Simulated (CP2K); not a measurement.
# Near-edge X-ray absorption of oxetane by TDDFT, part 2 of 2

Aim: the absorption lines of gas-phase oxetane (C K edge), atom by atom, and how they depend on functional, basis and the core-level correction.

CP2K 2026.2; core excitations of oxetane by linear-response TDDFT with core-valence separation.

So far. Step 2 (Geometry): The optimisation converged. Bond lengths (Å): C1–C2 1.542, C1–C4 1.541, C2–O3 1.465, O3–C4 1.467, C–H 1.095 to 1.101. Step 4 (GW2X correction, C K edge): Against PBEh(45%) in aug-cc-pVDZ, the leading lines move by +6.19 eV (C1, to 290.10) and +6.27 eV (C2, to 290.83).

## Step 5: Another functional, C K edge

Level of this step: core excitations by linear-response TDDFT with core-valence separation, all-electron GAPW, PBE0 (CP2K).

Changed: functional from PBEh(45%) to PBE0.

run.inp reads:

```
&GLOBAL
  PROJECT mol
  RUN_TYPE ENERGY
  PRINT_LEVEL LOW
  PREFERRED_DIAG_LIBRARY SCALAPACK
&END GLOBAL
&FORCE_EVAL
  &DFT
    BASIS_SET_FILE_NAME EMSL_BASIS_SETS
    POTENTIAL_FILE_NAME POTENTIAL
    AUTO_BASIS RI_XAS MEDIUM
    CHARGE 0
    &MGRID
      CUTOFF 300
      REL_CUTOFF 50
      NGRIDS 5
    &END MGRID
    &QS
      METHOD GAPW
    &END QS
    &POISSON
      PERIODIC NONE
      PSOLVER WAVELET
    &END POISSON
    &SCF
      SCF_GUESS ATOMIC
      EPS_SCF 1.0E-07
      MAX_SCF 60
    &END SCF
    &XC
      &XC_FUNCTIONAL
        &HYB_GGA_XC_PBEH
        &END HYB_GGA_XC_PBEH
      &END XC_FUNCTIONAL
      &HF
        FRACTION 0.25
        &MEMORY
          MAX_MEMORY 3600
        &END MEMORY
      &END HF
    &END XC
    &XAS_TDP
      &DONOR_STATES
        DEFINE_EXCITED BY_INDEX
        ATOM_LIST 1 2
        STATE_TYPES 1s 1s
        N_SEARCH 4
        LOCALIZE
      &END DONOR_STATES
      TAMM_DANCOFF T
      N_EXCITED 30
      GRID C 150 200
      &KERNEL
        RI_REGION 3
        &XC_FUNCTIONAL
          &HYB_GGA_XC_PBEH
          &END HYB_GGA_XC_PBEH
        &END XC_FUNCTIONAL
        &EXACT_EXCHANGE
          FRACTION 0.25
        &END EXACT_EXCHANGE
      &END KERNEL
    &END XAS_TDP
    &LOCALIZE
    &END LOCALIZE
  &END DFT
  &SUBSYS
    &CELL
      ABC 12 12 12
      PERIODIC NONE
    &END CELL
    &TOPOLOGY
      &CENTER_COORDINATES
      &END CENTER_COORDINATES
    &END TOPOLOGY
    &COORD
      C    -0.086337    0.631730   -0.479383
      C     1.074876   -0.196367    0.106225
      O     0.151147   -1.050489    0.856393
      C    -1.001513   -0.334147    0.298728
      H    -0.125849    1.674077   -0.144981
      H    -0.186497    0.601572   -1.569687
      H     1.659760   -0.780314   -0.621726
      H     1.762419    0.340014    0.778193
      H    -1.619859    0.113618    1.092030
      H    -1.628147   -0.999694   -0.315794
    &END COORD
    &KIND C
      BASIS_SET aug-cc-pVDZ
      POTENTIAL ALL
    &END KIND
    &KIND O
      BASIS_SET aug-cc-pVDZ
      POTENTIAL ALL
    &END KIND
    &KIND H
      BASIS_SET aug-cc-pVDZ
      POTENTIAL ALL
    &END KIND
  &END SUBSYS
&END FORCE_EVAL
```

Run with:

```console
> OMP_NUM_THREADS=2 cp2k.psmp -i run.inp -o run.out
```

Numbers of over 12 decimals in the logs are rounded to 6 here.

What it wrote:

```text
 [... SCF ...]
 Total energy:                                              -192.907158
 [...]
  # Start of calculations for donor state of type 1s for atom   1 of kind C
    The following localized MO(s) have been associated with the donor state(s)
    based on the overlap with the components of a minimal STO basis:
                                             Spin   MO index     overlap(sum)
                                                1          4          0.98970
[...]
Mulliken population analysis retricted to the associated MO(s) yields:
                                                  Spin  MO index     charge
                                                     1         3      0.993
    Calculations done:
    First singlet XAS excitation energy (eV):                278.591681
  !===========================================================================!
  !     End of TDDFPT driven X-rays absorption spectroscopy calculations      !
  !===========================================================================!
 ENERGY| Total FORCE_EVAL ( QS ) energy [hartree]           -192.907158
```

It took 41 s on 2 threads of Arm Neoverse V2, shared host; peak memory 1.4 GiB; 70 s of CPU time.

Against PBEh(45%) in aug-cc-pVDZ, the leading lines move by -6.49 eV (C1, to 277.42) and -5.97 eV (C2, to 278.59); the strength of C1's goes from 0.0080 to 0.0039. The next line of C1 over the strength cut lies 0.50 eV higher, against 0.42.

## Step 6: Another basis, C K edge

Changed: basis from aug-cc-pVDZ to aug-pc-1.

run.inp reads:

```
&GLOBAL
  PROJECT mol
  RUN_TYPE ENERGY
  PRINT_LEVEL LOW
  PREFERRED_DIAG_LIBRARY SCALAPACK
&END GLOBAL
&FORCE_EVAL
  &DFT
    BASIS_SET_FILE_NAME EMSL_BASIS_SETS
    POTENTIAL_FILE_NAME POTENTIAL
    AUTO_BASIS RI_XAS MEDIUM
    CHARGE 0
    &MGRID
      CUTOFF 300
      REL_CUTOFF 50
      NGRIDS 5
    &END MGRID
    &QS
      METHOD GAPW
    &END QS
    &POISSON
      PERIODIC NONE
      PSOLVER WAVELET
    &END POISSON
    &SCF
      SCF_GUESS ATOMIC
      EPS_SCF 1.0E-07
      MAX_SCF 60
    &END SCF
    &XC
      &XC_FUNCTIONAL
        &HYB_GGA_XC_PBEH
          _BETA 0.45
        &END HYB_GGA_XC_PBEH
      &END XC_FUNCTIONAL
      &HF
        FRACTION 0.45
        &MEMORY
          MAX_MEMORY 3600
        &END MEMORY
      &END HF
    &END XC
    &XAS_TDP
      &DONOR_STATES
        DEFINE_EXCITED BY_INDEX
        ATOM_LIST 1 2
        STATE_TYPES 1s 1s
        N_SEARCH 4
        LOCALIZE
      &END DONOR_STATES
      TAMM_DANCOFF T
      N_EXCITED 30
      GRID C 150 200
      &KERNEL
        RI_REGION 3
        &XC_FUNCTIONAL
          &HYB_GGA_XC_PBEH
            _BETA 0.45
          &END HYB_GGA_XC_PBEH
        &END XC_FUNCTIONAL
        &EXACT_EXCHANGE
          FRACTION 0.45
        &END EXACT_EXCHANGE
      &END KERNEL
    &END XAS_TDP
    &LOCALIZE
    &END LOCALIZE
  &END DFT
  &SUBSYS
    &CELL
      ABC 12 12 12
      PERIODIC NONE
    &END CELL
    &TOPOLOGY
      &CENTER_COORDINATES
      &END CENTER_COORDINATES
    &END TOPOLOGY
    &COORD
      C    -0.086337    0.631730   -0.479383
      C     1.074876   -0.196367    0.106225
      O     0.151147   -1.050489    0.856393
      C    -1.001513   -0.334147    0.298728
      H    -0.125849    1.674077   -0.144981
      H    -0.186497    0.601572   -1.569687
      H     1.659760   -0.780314   -0.621726
      H     1.762419    0.340014    0.778193
      H    -1.619859    0.113618    1.092030
      H    -1.628147   -0.999694   -0.315794
    &END COORD
    &KIND C
      BASIS_SET aug-pc-1
      POTENTIAL ALL
    &END KIND
    &KIND O
      BASIS_SET aug-pc-1
      POTENTIAL ALL
    &END KIND
    &KIND H
      BASIS_SET aug-pc-1
      POTENTIAL ALL
    &END KIND
  &END SUBSYS
&END FORCE_EVAL
```

What it wrote:

```text
 [... SCF ...]
 Total energy:                                              -192.871384
 [...]
  # Start of calculations for donor state of type 1s for atom   1 of kind C
    The following localized MO(s) have been associated with the donor state(s)
    based on the overlap with the components of a minimal STO basis:
                                             Spin   MO index     overlap(sum)
                                                1          4          0.99350
[...]
Mulliken population analysis retricted to the associated MO(s) yields:
                                                  Spin  MO index     charge
                                                     1         3      0.997
    Calculations done:
    First singlet XAS excitation energy (eV):                284.314762
  !===========================================================================!
  !     End of TDDFPT driven X-rays absorption spectroscopy calculations      !
  !===========================================================================!
 ENERGY| Total FORCE_EVAL ( QS ) energy [hartree]           -192.871384
```

Wall time 39 s (2 threads); peak memory 1.4 GiB.

Against PBEh(45%) in aug-cc-pVDZ, the leading lines move by -0.26 eV (C1, to 283.65) and -0.25 eV (C2, to 284.31).

```tsv
atom	energy (eV)	states	strength, one atom
C1 (bonded to 2 C and 2 H)	283.65	1	0.0079
	284.08	1	0.0200
	284.24	1	0.0102
	284.31	1	0.0034
C2 (bonded to C, O and 2 H), 2 alike	284.31	1	0.0417
	284.94	1	0.0070
	285.42	1	0.0204
	285.74	1	0.0019
```

## Step 7: Full TDDFT, C K edge

Changed: the Tamm–Dancoff approximation dropped. The orbitals of the earlier run with this functional and basis are copied in, so most of the SCF is skipped.

run.inp reads:

```
&GLOBAL
  PROJECT mol
  RUN_TYPE ENERGY
  PRINT_LEVEL LOW
  PREFERRED_DIAG_LIBRARY SCALAPACK
&END GLOBAL
&FORCE_EVAL
  &DFT
    BASIS_SET_FILE_NAME EMSL_BASIS_SETS
    POTENTIAL_FILE_NAME POTENTIAL
    AUTO_BASIS RI_XAS MEDIUM
    CHARGE 0
    &MGRID
      CUTOFF 300
      REL_CUTOFF 50
      NGRIDS 5
    &END MGRID
    &QS
      METHOD GAPW
    &END QS
    &POISSON
      PERIODIC NONE
      PSOLVER WAVELET
    &END POISSON
    &SCF
      SCF_GUESS RESTART
      EPS_SCF 1.0E-07
      MAX_SCF 60
    &END SCF
    &XC
      &XC_FUNCTIONAL
        &HYB_GGA_XC_PBEH
          _BETA 0.45
        &END HYB_GGA_XC_PBEH
      &END XC_FUNCTIONAL
      &HF
        FRACTION 0.45
        &MEMORY
          MAX_MEMORY 3600
        &END MEMORY
      &END HF
    &END XC
    &XAS_TDP
      &DONOR_STATES
        DEFINE_EXCITED BY_INDEX
        ATOM_LIST 1 2
        STATE_TYPES 1s 1s
        N_SEARCH 4
        LOCALIZE
      &END DONOR_STATES
      TAMM_DANCOFF F
      N_EXCITED 30
      GRID C 150 200
      &KERNEL
        RI_REGION 3
        &XC_FUNCTIONAL
          &HYB_GGA_XC_PBEH
            _BETA 0.45
          &END HYB_GGA_XC_PBEH
        &END XC_FUNCTIONAL
        &EXACT_EXCHANGE
          FRACTION 0.45
        &END EXACT_EXCHANGE
      &END KERNEL
    &END XAS_TDP
    &LOCALIZE
    &END LOCALIZE
  &END DFT
  &SUBSYS
    &CELL
      ABC 12 12 12
      PERIODIC NONE
    &END CELL
    &TOPOLOGY
      &CENTER_COORDINATES
      &END CENTER_COORDINATES
    &END TOPOLOGY
    &COORD
      C    -0.086337    0.631730   -0.479383
      C     1.074876   -0.196367    0.106225
      O     0.151147   -1.050489    0.856393
      C    -1.001513   -0.334147    0.298728
      H    -0.125849    1.674077   -0.144981
      H    -0.186497    0.601572   -1.569687
      H     1.659760   -0.780314   -0.621726
      H     1.762419    0.340014    0.778193
      H    -1.619859    0.113618    1.092030
      H    -1.628147   -0.999694   -0.315794
    &END COORD
    &KIND C
      BASIS_SET aug-cc-pVDZ
      POTENTIAL ALL
    &END KIND
    &KIND O
      BASIS_SET aug-cc-pVDZ
      POTENTIAL ALL
    &END KIND
    &KIND H
      BASIS_SET aug-cc-pVDZ
      POTENTIAL ALL
    &END KIND
  &END SUBSYS
&END FORCE_EVAL
```

What it wrote:

```text
 [... SCF ...]
 Total energy:                                              -192.925670
 [...]
  # Start of calculations for donor state of type 1s for atom   1 of kind C
    The following localized MO(s) have been associated with the donor state(s)
    based on the overlap with the components of a minimal STO basis:
                                             Spin   MO index     overlap(sum)
                                                1          4          0.99122
[...]
Mulliken population analysis retricted to the associated MO(s) yields:
                                                  Spin  MO index     charge
                                                     1         3      0.994
    Calculations done:
    First singlet XAS excitation energy (eV):                284.557343
  !===========================================================================!
  !     End of TDDFPT driven X-rays absorption spectroscopy calculations      !
  !===========================================================================!
 ENERGY| Total FORCE_EVAL ( QS ) energy [hartree]           -192.925670
```

The job ended after 16 s (2 threads; peak memory 1.4 GiB).

Against PBEh(45%) in aug-cc-pVDZ, the leading lines stay where they were.

## Step 8: The C K edge level by level

```tsv
level	exact exchange (%)	C1 (eV)	C2 (eV)
PBE0	25	277.42	278.59
PBEh(45%)	45	283.91	284.56
PBEh(45%) + GW2X	45	290.10	290.83
```

Leading lines.

## Step 9: Summary of results

| Property | Result |
| --- | --- |
| C 1s ionisation energy, PBEh(45%) + GW2X | C1 292.22 and C2 293.46 eV |
| C K edge, leading lines, PBEh(45%) + GW2X | C1 290.10 eV and C2 290.83 eV |

What this shows: At the C K edge the leading line of C1 moves from 277.4 eV (PBE0) to 283.9 eV (PBEh(45%)); with GW2X it lies at 290.1 eV (PBEh(45%)). At PBEh(45%) + GW2X the leading lines run from C1 (bonded to 2 C and 2 H) to C2 (bonded to C, O and 2 H) over 0.73 eV. Lines are vertical, at one geometry, with no vibrational structure. GW2X ionisation energies and lines can be off by 1 to 2 eV either way, and a good line position may hide errors that cancel. These values hold no scalar relativity, about 0.1 eV for C 1s. Rydberg lines, and the discretised continuum above threshold, depend on the basis and the box.

[Banner, clock and machine lines of the logs are left out without a mark of their own.]

[Logs are printed without paths, hosts, clocks, repeated set-up lines and the standing remarks that a program may print on its own settings, such as how far it seeks lower states.]

[Hosts, paths, dates, database ids (printed as entryN), source tags and the programs' standing remarks are cut or masked in the printed files.]
